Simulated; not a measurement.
# Resistance of the hcp Ru(0001) / hcp Re(0001) interface

Wanted: 2AR for the hcp Ru(0001) / hcp Re(0001) interface, at several levels.

Method: plane-wave DFT, PBE, PAW files; ballistic transport by layer matching (Landauer), zero bias; PAW set soft_1, in the first sound run; inputs show where later runs differ.

## 1. Starting point

The cell holds 24 atoms: 12 Ru and 12 Re. Its edges and angles: a = 2.733 Å, b = 2.733 Å, c = 52.467 Å, α = 90.0°, β = 90.0°, γ = 120.0°. It derives from Ru and Re. Regions: Ru, 12 atoms (12 Ru); Re, 12 atoms (12 Re). The structure's axis is c.

## 2. Transmission: PBE

Both metals share one in-plane lattice, the mean of the two, each at its own atomic volume. The two leads are named in the middle of each metal, so that only one of the cell's two interfaces is crossed. The mesh across the current, 52×52, is finer than the density's, because channels open and close sharply across the zone. Energies from -0.27 to 0.27 eV in steps of 0.036 eV cover the slope of the Fermi function at 300 K, so the program can form a conductance.

Input file input.yaml:

```yaml
crystal:
  lattice:
    - [2.7333, 0.0, 0.0]
    - [-1.36665, 2.3671072362, 0.0]
    - [0.0, 0.0, 52.467193596]
  atoms:
    - { symbol: Ru, position: [0.0, 0.0, 0.019059529] }
    - { symbol: Ru, position: [0.3333333333, 0.6666666667, 0.059048062] }
    - { symbol: Ru, position: [0.0, 0.0, 0.099036595] }
    - { symbol: Ru, position: [0.3333333333, 0.6666666667, 0.139025128] }
    - { symbol: Ru, position: [0.0, 0.0, 0.179013661] }
    - { symbol: Ru, position: [0.3333333333, 0.6666666667, 0.219002194] }
    - { symbol: Ru, position: [0.0, 0.0, 0.258990727] }
    - { symbol: Ru, position: [0.3333333333, 0.6666666667, 0.29897926] }
    - { symbol: Ru, position: [0.0, 0.0, 0.338967793] }
    - { symbol: Ru, position: [0.3333333333, 0.6666666667, 0.378956326] }
    - { symbol: Ru, position: [0.0, 0.0, 0.418944859] }
    - { symbol: Ru, position: [0.3333333333, 0.6666666667, 0.458933392] }
    - { symbol: Re, position: [0.0, 0.0, 0.5006000587] }
    - { symbol: Re, position: [0.3333333333, 0.6666666667, 0.543944859] }
    - { symbol: Re, position: [0.0, 0.0, 0.5872896593] }
    - { symbol: Re, position: [0.3333333333, 0.6666666667, 0.6306344597] }
    - { symbol: Re, position: [0.0, 0.0, 0.67397926] }
    - { symbol: Re, position: [0.3333333333, 0.6666666667, 0.7173240603] }
    - { symbol: Re, position: [0.0, 0.0, 0.7606688607] }
    - { symbol: Re, position: [0.3333333333, 0.6666666667, 0.804013661] }
    - { symbol: Re, position: [0.0, 0.0, 0.8473584614] }
    - { symbol: Re, position: [0.3333333333, 0.6666666667, 0.8907032617] }
    - { symbol: Re, position: [0.0, 0.0, 0.934048062] }
    - { symbol: Re, position: [0.3333333333, 0.6666666667, 0.9773928624] }
kpoints:
  mp_grid: { grid: [16, 16, 1] }
hamiltonian:
  xc: pbe
  pseudopotentials: { kind: paw, paw: { folder: soft_1 } }
scf:
  occupations: { method: fermi_dirac, width: 0.1 }
output:
  transmission:
    leads: [[5, 7], [17, 19]]
    kmesh: [52, 52]
    e_range: [-0.27, 0.27]
    de: 0.036
  write_potential: true
  write_density: true
  volumetric_format: npy
  elf: true
```

On the command line:

```console
$ dft run input.yaml --threads 4 --pin off --max-ram 15360MiB --backend cpu --events-out ev --progress --plain --runs-dir out
```

Numbers of over 12 decimals in the logs are rounded to 6 here.

Output:

```text
Engine: dft, aarch64-unknown-linux-gnu
Pseudopotentials: kind: paw
Pseudopotential: Ru, paw, valence charge 16, recommended cutoff 420 eV (normal), soft_1/Ru.paw
Pseudopotential: Re, paw, valence charge 15, recommended cutoff 420 eV (normal), soft_1/Re.paw
Functional definition: PBE
  parameter kappa = 0.804
  parameter beta = 0.066725
  exchange = pbe_x(kappa = kappa, mu = beta*pi^2/3)
  correlation = pbe_c(beta = beta)
Crystal: 24 atoms, lattice volume = 339.463 Å³
Basis set: ecut = 420 eV, 6685 PW (Γ)
Bands: 224, of which v1, the nominal top of the filled ones, is band 186 counted from 1 (185 counted from 0)
Symmetry: 12 space group operations
Space group: P-3m1 (ITA 164), of the structure as read, at distance tolerance 7.0e-5 Å
k-points: 30 of 256
Non-local potential: Ru, projectors of the file, l = 0: 3, l = 1: 2, l = 2: 2, l = 3: 1
Non-local potential: Re, projectors of the file, l = 0: 3, l = 1: 2, l = 2: 2, l = 3: 1
PAW form: soft (Blöchl's): semilocal exchange-correlation on the pseudo side does not see the compensation charge
PAW one-centre angular grid: Ru, 590 points (default); XC on 64 Gauss nodes
PAW one-centre angular grid: Re, 590 points (default); XC on 64 Gauss nodes
Initial density: superposition of atomic densities (chi_scale 0.1, normalization cell, long waves of neutral atoms (reshape's long-wave potential 87.17 eV rms, cloud 2.97 Å wide))
Initial wavefunctions: pseudopotential atomic-orbital guess
Functional: x = pbe(κ = 0.804, μ = 0.219515), c = pbe(β = 0.066725)
SCF iter   1: F=—  HF=-201005.754352 eV  |F-HF|=—  |Δ(HF+E_count)|=         —  Δρ=1.72e-1  dr2=6.21e3  ethr=3.10e-3  ⟨swp⟩=5.0  Hψ=20975  notcnv=0  defer=12
preconditioner: auto → Kerker (q_TF=auto, 2.770 Å⁻¹)  [metal: Δε(μ)=0.003 eV  Ē_g=5.732 eV  σ=0.100 eV  W_gap=0.01  n_scr=124 (ndim 8)  ℏωp=27.0 eV  f_vac=0.000  D(μ)=18.20/eV (n_scr^D=214)]
SCF iter   2: F=—  HF=-200984.461375 eV  |F-HF|=—  |Δ(HF+E_count)|=    2.13e1  Δρ=8.69e-2  dr2=2.11e3  ethr=3.10e-3  ⟨swp⟩=2.0  Hψ=13240  notcnv=0  defer=136
SCF iter   3: F=—  HF=-200976.831495 eV  |F-HF|=—  |Δ(HF+E_count)|=    7.63e0  Δρ=1.60e-2  dr2=8.41e0  ethr=3.10e-3  ⟨swp⟩=2.4  Hψ=12111  notcnv=0  defer=132
SCF iter   4: F=—  HF=-200976.559878 eV  |F-HF|=—  |Δ(HF+E_count)|=   2.72e-1  Δρ=6.02e-3  dr2=1.46e1  ethr=2.26e-3  ⟨swp⟩=2.1  Hψ=8327  notcnv=0  defer=139
SCF iter   5: F=—  HF=-200976.512901 eV  |F-HF|=—  |Δ(HF+E_count)|=   4.70e-2  Δρ=1.77e-3  dr2=1.50e-1  ethr=2.26e-3  ⟨swp⟩=1.0  Hψ=6543  notcnv=0  defer=139
SCF iter   6: F=—  HF=-200976.510690 eV  |F-HF|=—  |Δ(HF+E_count)|=   2.21e-3  Δρ=2.37e-4  dr2=6.20e-3  ethr=4.03e-5  ⟨swp⟩=1.0  Hψ=6543  notcnv=0  defer=155
SCF iter   7: F=—  HF=-200976.510648 eV  |F-HF|=—  |Δ(HF+E_count)|=   4.20e-5  Δρ=1.09e-4  dr2=1.64e-3  ethr=1.67e-6  ⟨swp⟩=1.1  Hψ=6551  notcnv=0  defer=155
SCF iter   8: F=—  HF=-200976.510634 eV  |F-HF|=—  |Δ(HF+E_count)|=   1.40e-5  Δρ=3.42e-5  dr2=2.89e-4  ethr=4.40e-7  ⟨swp⟩=1.0  Hψ=6543  notcnv=0  defer=155
SCF iter   9: F=—  HF=-200976.510657 eV  |F-HF|=—  |Δ(HF+E_count)|=   2.26e-5  Δρ=1.26e-5  dr2=4.34e-5  ethr=7.76e-8  ⟨swp⟩=1.0  Hψ=6543  notcnv=0  defer=155
SCF iter  10: F=—  HF=-200976.511026 eV  |F-HF|=—  |Δ(HF+E_count)|=   3.69e-4  Δρ=2.00e-6  dr2=1.53e-6  ethr=1.17e-8  ⟨swp⟩=1.0  Hψ=6712  notcnv=0  defer=159
SCF iter  11: F=-200976.511026 eV  HF=-200976.511026 eV  |F-HF|=2.66e-8  |Δ(HF+E_count)|=   3.93e-9  Δρ=3.81e-7  dr2=2.69e-8  ethr=2.69e-11  ⟨swp⟩=5.5  Hψ=16268  notcnv=0
SCF 1 converged in 11 iterations: F = -200976.511026 eV  dr2 = 2.69e-8
  greatest PAW one-centre occupation: 1.000 electrons in one spin orbital (limit 2), on the Re atom at site 23 (counted from 0), in its partial waves of l = 0
transmission: 1441 of 14364 steps passed
transmission: 2873 of 14364 steps passed
[...]
transmission: 14364 of 14364 steps passed
SCF converged after 11 iterations
Free energy (F): -200976.511026 eV
Harris-Foulkes:  -200976.511026 eV  (|F-HF|=2.66e-8)
Internal energy: -200975.880005 eV  (E = F + TS)
E sigma→0 (E₀):  -200976.195515 eV
Entropy (-TS):   -0.631020 eV (-26.293 meV/atom)
Fermi energy:    23.730867 eV
--- Per-component energies (eV) ---
  E_band       = -1514.758293
  E_kinetic    = 11805.869894
  E_local      = -46768.865639  (includes V_loc(G=0)·N_el)
  E_nonlocal   = 5910.665224
  E_hartree    = 19427.932183
  E_xc         = -6323.222322
  E_vxc        = -6066.952203  (∫ρ·V_xc dr)
  E_paw        = -146473.341649  (= ΣΔE_a)
  E_vpaw       = -5251.316881  (= ΣTr[D̂ρ^β])
  E_aug_tail   = 0.008257  (compensation charges beyond the density's cutoff)
  E_ewald      = -38554.925954
  E_smearing   = -0.631020  (= −TS)
  E_closure    = -0.000000  (closes the sum)
  Σ components = -200976.511026   (vs F -200976.511026, Δ=0.00e0)
--- Band table (eV; the first three rows and the last of 30) ---
  k-point 0: bands = [... 182 lower, 22.5181, 22.6228, 22.6228, 22.7767, 22.7767, 22.8150, 22.8470, 22.8470, ... 34 higher]
  k-point 1: bands = [... 182 lower, 22.4755, 22.5408, 22.5965, 22.7095, 22.7430, 22.8130, 22.8282, 22.8615, ... 34 higher]
  k-point 2: bands = [... 182 lower, 22.5810, 22.6425, 22.6552, 22.7108, 22.7359, 22.7621, 22.8024, 22.8347, ... 34 higher]
  k-point 29: bands = [... 182 lower, 23.5812, 24.0330, 24.0334, 24.6115, 24.6179, 24.6666, 24.7030, 24.7276, ... 34 higher]
--- Transmission ---
  basis      : 55 plane waves across, 57 finite elements along
  points     : 252, standing for a mesh of 52 x 52
  filling    : by the input's occupations and mesh, since the crystals that have channels conduct as metals do. If one of these is a semiconductor, that mesh has misplaced its level
  energies   : 16 from -0.270000 to 0.270000 eV about the Fermi level, 0.036000 eV apart; the leads are filled to 0.000000 eV, and channels, transmission and decay are at 0.018000 eV
  crystal 0  : Ru2, at the sites [5, 7], period 4.1962 Å, over 25.18 Å; its Hamiltonian steps by up to 1.8 meV
    offset         : up to 0.0000 Å between an atom of the period and one for which it stands
    filled         : 7.3 meV over the level at which it is neutral
    channels       : 1.409024e0 a spin
    conductance    : 1.7057e15 S/m² at 300 K; may be off by some 0.0 % by where its bands' edges are placed, 1.7 % from the k-mesh, 0.2 % from the distance to neutral
    slowest decay  : 0.0415 /Å at (0.3077, 0.0192)
  crystal 1  : Re2, at the sites [17, 19], period 4.5484 Å, over 27.29 Å; its Hamiltonian steps by up to 4.4 meV
    offset         : up to 0.0000 Å between an atom of the period and one for which it stands
    filled         : 3.2 meV over the level at which it is neutral
    channels       : 1.319527e0 a spin
    conductance    : 1.5937e15 S/m² at 300 K; may be off by some 0.0 % by where its bands' edges are placed, 2.2 % from the k-mesh, 0.0 % from the distance to neutral
    slowest decay  : 0.0076 /Å at (0.0385, 0.0000)
  junction   : crystal 0 to crystal 1, 13.24 to 34.92 Å
    transmission   : 9.084325e-1 a spin
    conductance    : 1.0881e15 S/m² at 300 K (1.0997e15 on every other point, 1.0868e15 on every other energy)
    error estimate : 0.1 % from the energy spacing and 0.2 % from band edges of the leads and from resonances (wavevectors taken as independent; lower de), 2.2 % from the k-mesh, 1.4 % from the steps of its leads' Hamiltonians or their offsets (lay more layers), 0.2 % from the distance to neutral
    resistance     : 3.1243e-4 Ω µm² beyond half of each lead's own
```

It took 6.4 min on 4 threads of Arm Neoverse V1, shared host; peak memory 2.6 GiB.

Reading the cycles: dr2 is the Hartree energy of the density residual (eV), the measure of convergence; HF is the Harris–Foulkes estimate of the energy, which meets the free energy F at convergence.

This step gave:

| Property | Result |
| --- | --- |
| free energy | -200976.5110 eV |
| energy at zero smearing | -200976.1955 eV |
| Fermi energy | 23.73 eV |
| cell area | 6.470 Å² |
| step of the lead's potential | 1.8 meV |
| ballistic conductance of the lead | 1.71e15 S/m² |
| estimated errors of the lead's conductance | 0, 1.7, 0.2 % (band edges, k-mesh, distance from neutral) |
| lead conductance per cell | 1.424 G₀ |
| step of the upper lead's potential | 4.4 meV |
| ballistic conductance of the upper lead | 1.59e15 S/m² |
| conductance of the junction | 1.09e15 S/m² |
| junction conductance per cell | 0.9086 G₀ |
| estimated errors of the junction's conductance | 0.1, 0.2, 2.2, 1.4, 0.2 % (energy step, band edges, k-mesh, leads' steps, distance from neutral) |
| area resistance that the stack adds (contact term taken off, spin by spin) | 0.3124 fΩ m² |

Per spin. Table of transmission, zone mean by energy, zero at the Fermi level:

```
energy (eV)  transmission, zone mean
     -0.270                     1.01
     -0.234                    0.999
     -0.198                    0.984
     -0.162                    0.967
     -0.126                    0.936
     -0.090                    0.924
     -0.054                    0.911
     -0.018                    0.917
      0.018                    0.908
      0.054                    0.894
      0.090                    0.882
      0.126                    0.884
      0.162                    0.886
      0.198                    0.895
      0.234                    0.892
      0.270                    0.886
```

Per spin. Table of open channels, zone mean by energy, zero at the Fermi level:

```
energy (eV)  lead  upper lead
     -0.270  1.48        1.42
     -0.234  1.48        1.38
     -0.198  1.45        1.41
     -0.162  1.42        1.39
     -0.126  1.41        1.36
     -0.090  1.40        1.37
     -0.054  1.45        1.33
     -0.018  1.46        1.34
      0.018  1.41        1.32
      0.054  1.38        1.32
      0.090  1.35        1.33
      0.126  1.36        1.33
      0.162  1.39        1.31
      0.198  1.41        1.32
      0.234  1.39        1.32
      0.270  1.38        1.31
```

Transmission over k1 and k2. At -0.0180 eV from the Fermi level (the log's summary may quote the solved energy on the other side of it).

Ten even steps from '0' (0.00) to '9' (2.88), each cell a mean:
```
999533332233389999333333333359
899933300002348998333333333334
346633200000133664333333333333
333332100000012333333333333333
332211222222222221223333333333
320000212323233121000133333333
320000234530014543100003333333
331000223222222321320001333333
333200222011000020132101333344
975321233112000002113311234899
999732213421002200024412236999
999933222431100210021432223699
777533201320120000020033102345
333333200123102111120032100133
333333300002234311113423100013
333333320000123441124432100003
333333333100012123323312100013
333333333333322221111112223333
333333333333333321000000233333
333333333333379843200001336985
853333333333599994321002335999
996333333333599997333333333699
```
Columns: k1 (b1) from -0.5 to 0.481; rows upwards: k2 (b2) from -0.5 to 0.481.

Open channels over k1 and k2. At -0.0180 eV from the Fermi level (the log's summary may quote the solved energy on the other side of it).

Values, 12 rows by 16 columns, each cell a mean:
```
2.95 2.86 1.21 0.91 0.46 0.67 1.09 2.69 3.00 2.08 1.00 1.00 1.00 1.00 1.00 1.85
1.25 1.98 1.46 0.75 0.38 0.38 0.69 1.26 2.10 1.27 1.00 1.00 1.00 1.00 1.00 1.00
0.98 0.59 0.73 1.86 1.92 1.92 1.92 1.99 1.72 0.80 0.59 0.91 1.00 1.00 1.00 1.00
0.95 0.07 0.54 1.92 2.00 2.00 2.00 2.00 2.02 1.91 0.76 0.12 0.81 1.00 1.00 1.00
1.19 0.74 0.64 1.92 2.00 2.00 2.00 2.14 2.00 2.00 2.04 1.18 0.55 1.00 1.17 1.31
2.94 2.42 1.12 2.01 2.00 2.00 2.16 2.98 2.82 2.11 2.00 2.07 1.64 1.21 2.79 3.00
2.85 2.78 1.50 1.12 1.93 2.02 2.00 2.43 2.85 2.43 2.00 2.00 2.25 0.97 1.63 2.49
1.00 1.00 1.00 0.74 0.44 1.65 2.06 2.00 2.00 2.00 2.00 2.00 2.23 0.85 0.31 0.97
1.00 1.00 1.00 1.00 0.43 0.20 1.25 2.05 2.00 2.00 2.00 2.00 2.23 0.85 0.00 0.64
1.00 1.00 1.00 1.00 1.00 0.89 0.82 1.14 1.83 1.67 1.69 1.69 1.78 1.02 0.77 0.98
1.09 1.00 1.00 1.00 1.00 1.00 1.18 2.48 1.98 0.82 0.26 0.15 0.43 1.14 2.47 1.95
2.68 1.36 1.00 1.00 1.00 1.00 1.46 3.00 2.99 1.71 0.96 0.71 0.88 1.00 2.12 3.00
```
Columns: k1 (b1) from -0.5 to 0.481; rows upwards: k2 (b2) from -0.5 to 0.481.

Electrostatic potential energy in the ca plane at fractional y = 0.667, with atoms of Ru and Re within 0.2 Å of it. With pseudopotentials it is smooth inside the atoms' cores, unlike the true potential.

Ten even steps from '0' (-58 eV) to '9' (24 eV), each cell a mean:
```
86689999999976789999999865789999999976689999
86689999999976799999999865799999999976689999
98899987789987899976899987899976789987789987
99999841269999999621379999999742369999999853
99999610038999998400059999999510048999999730
99999610038999998400059999999510048999999730
99999831259999999621379999999732269999999852
98899976689988899876799987899976689987789986
```
Columns run along c (16.0 Å, from fractional 0.33 to 0.63 of the cell; values clipped at the 3rd and 97th percentile), rows up along a (2.7 Å). Atoms in or near the plane, at fractional coordinates: Ru at (0.38, 0.33), Ru at (0.46, 0.33), Re at (0.54, 0.33), Re at (0.63, 0.33).

Valence density in the ca plane at fractional y = 0.667, with atoms of Ru and Re within 0.2 Å of it. It is the smooth field of the valence electrons, not physical close to the nuclei.

Ten even steps from '0' (0 e/Å³) to '9' (10 e/Å³), each cell a mean:
```
01100000000001000000000011000000000001100000
01100000000001000000000001000000000001100000
00000001000000000001000000000001000000000000
00000024410000000134300000000024310000000013
00000159830000000279610000000146520000000026
00000159830000000279610000000146520000000036
00000035410000000145300000000024310000000013
00000001100000000001000000000001100000000001
```
Columns run along c (16.0 Å, from fractional 0.33 to 0.63 of the cell), rows up along a (2.7 Å). Atoms in or near the plane, at fractional coordinates: Ru at (0.38, 0.33), Ru at (0.46, 0.33), Re at (0.54, 0.33), Re at (0.63, 0.33).

ELF in the ca plane at fractional y = 0.667, with atoms of Ru and Re within 0.2 Å of it. It is the smooth field of the valence electrons, not physical close to the nuclei.

Ten even steps from '0' (0.22) to '9' (0.69), each cell a mean:
```
13310111111024300101111035202222222014400222
13310111111024200111111035202222222014400222
01101013211012101123212012112123212202102213
10011157741100010377622211132279931321123149
21120376761111110576741332341597971343343189
21110376761111110576741332341597971342343288
10011267741110010477622211232289941321123159
01101023311111101133212112112124302212112213
```
Columns run along c (16.0 Å, from fractional 0.33 to 0.63 of the cell), rows up along a (2.7 Å). Atoms in or near the plane, at fractional coordinates: Ru at (0.38, 0.33), Ru at (0.46, 0.33), Re at (0.54, 0.33), Re at (0.63, 0.33).

The larger of the two leads' potential steps is 4.4 meV from period to period, small in itself. The program estimates the junction's conductance to 2.2 % from the k-mesh, 0.2 % from the leads' distance from neutral and 1.4 % from their steps.

## 3. Resistance: PBE

This step: plane-wave DFT, PBE, PAW files; ballistic transport by layer matching (Landauer), zero bias; specific resistance of one interface, 1/T less the mean of the leads' 1/N; PAW set soft_1.

Numbers from this step:

* area resistance: 0.3132 fΩ m²
* T over the leads' mean channel count: 0.6588
* twice the interface resistance (2AR, or 2AR* for magnets): 0.6263 fΩ m²

Twice the interface resistance is 0.626 fΩ m² here.

By hand, with T and the leads' channels N averaged over the energies near the Fermi level: RA = A (h/2e²)(1/T − ½[1/N₁ + 1/N₂]) = 6.470×10⁻²⁰ m² × 12 906 Ω × (1/0.9077 − ½[1/1.427 + 1/1.329]) = 0.313 fΩ m².

## 4. Transmission: PBE, coarse mesh, least span asked of the mesh across the current 40 Å

The same cell on a mesh a third as fine shows what a quick run would give. To save time only the energies from -0.06 to 0.06 eV are solved. The mesh is 18×18 and the cutoff, the files' own for this level, 420 eV.

This step: plane-wave DFT, PBE, PAW files; ballistic transport by layer matching (Landauer), zero bias; PAW set soft_1.

Edit input.yaml of step 2 so:

```diff
@@ -40,5 +40,5 @@
     leads: [[5, 7], [17, 19]]
-    kmesh: [52, 52]
-    e_range: [-0.27, 0.27]
-    de: 0.036
+    kmesh: [18, 18]
+    e_range: [-0.06, 0.06]
+    de: 0.04
   write_potential: true
@@ -46,2 +46 @@
   volumetric_format: npy
-  elf: true
```

Output:

```text
[...]
Crystal: 24 atoms, lattice volume = 339.463 Å³
Basis set: ecut = 420 eV, 6685 PW (Γ)
Bands: 224, of which v1, the nominal top of the filled ones, is band 186 counted from 1 (185 counted from 0)
Symmetry: 12 space group operations
[...]
k-points: 30 of 256
[...]
SCF iter   1: F=—  HF=-201005.754352 eV  |F-HF|=—  |Δ(HF+E_count)|=         —  Δρ=1.72e-1  dr2=6.21e3  ethr=3.10e-3  ⟨swp⟩=5.0  Hψ=20975  notcnv=0  defer=12
[...]
SCF iter  11: F=-200976.511026 eV  HF=-200976.511026 eV  |F-HF|=2.66e-8  |Δ(HF+E_count)|=   3.93e-9  Δρ=3.81e-7  dr2=2.69e-8  ethr=2.69e-11  ⟨swp⟩=5.5  Hψ=16268  notcnv=0
SCF 1 converged in 11 iterations: F = -200976.511026 eV  dr2 = 2.69e-8
[...]
transmission: 211 of 2109 steps passed
transmission: 423 of 2109 steps passed
[...]
transmission: 2109 of 2109 steps passed
SCF converged after 11 iterations
Free energy (F): -200976.511026 eV
[...]
Internal energy: -200975.880005 eV  (E = F + TS)
E sigma→0 (E₀):  -200976.195515 eV
Entropy (-TS):   -0.631020 eV (-26.293 meV/atom)
Fermi energy:    23.730867 eV
[...]
--- Band table (eV; the first three rows and the last of 30) ---
  k-point 0: bands = [... 182 lower, 22.5181, 22.6228, 22.6228, 22.7767, 22.7767, 22.8150, 22.8470, 22.8470, ... 34 higher]
  k-point 1: bands = [... 182 lower, 22.4755, 22.5408, 22.5965, 22.7095, 22.7430, 22.8130, 22.8282, 22.8615, ... 34 higher]
  k-point 2: bands = [... 182 lower, 22.5810, 22.6425, 22.6552, 22.7108, 22.7359, 22.7621, 22.8024, 22.8347, ... 34 higher]
  k-point 29: bands = [... 182 lower, 23.5812, 24.0330, 24.0334, 24.6115, 24.6179, 24.6666, 24.7030, 24.7276, ... 34 higher]
--- Transmission ---
  basis      : 55 plane waves across, 57 finite elements along
  points     : 37, standing for a mesh of 18 x 18
[...]
channels       : 1.450617e0 a spin
    conductance    : none, the energies end too early or step too widely for 300 K: set another output.transmission.e_range or a lower de, or, where they end at an eighth of basis.ecutwfc, a higher one
    slowest decay  : 0.0710 /Å at (0.2778, 0.1111)
[...]
channels       : 1.277778e0 a spin
[...]
slowest decay  : 0.0319 /Å at (0.1111, 0.1111)
  junction   : crystal 0 to crystal 1, 13.24 to 34.92 Å
    transmission   : 9.114309e-1 a spin
[...]
```

Elapsed: 62 s, on 4 threads; peak memory 2.6 GiB.

The run finished; it serves as a test, and its numbers are not taken as the result.

[end of part 1 of 3]

[Logs are printed without paths, hosts, clocks, repeated set-up lines and the standing remarks that a program may print on its own settings, such as how far it seeks lower states.]

[Hosts, paths, dates, database ids (printed as entryN), source tags and the programs' standing remarks are cut or masked in the printed files.]
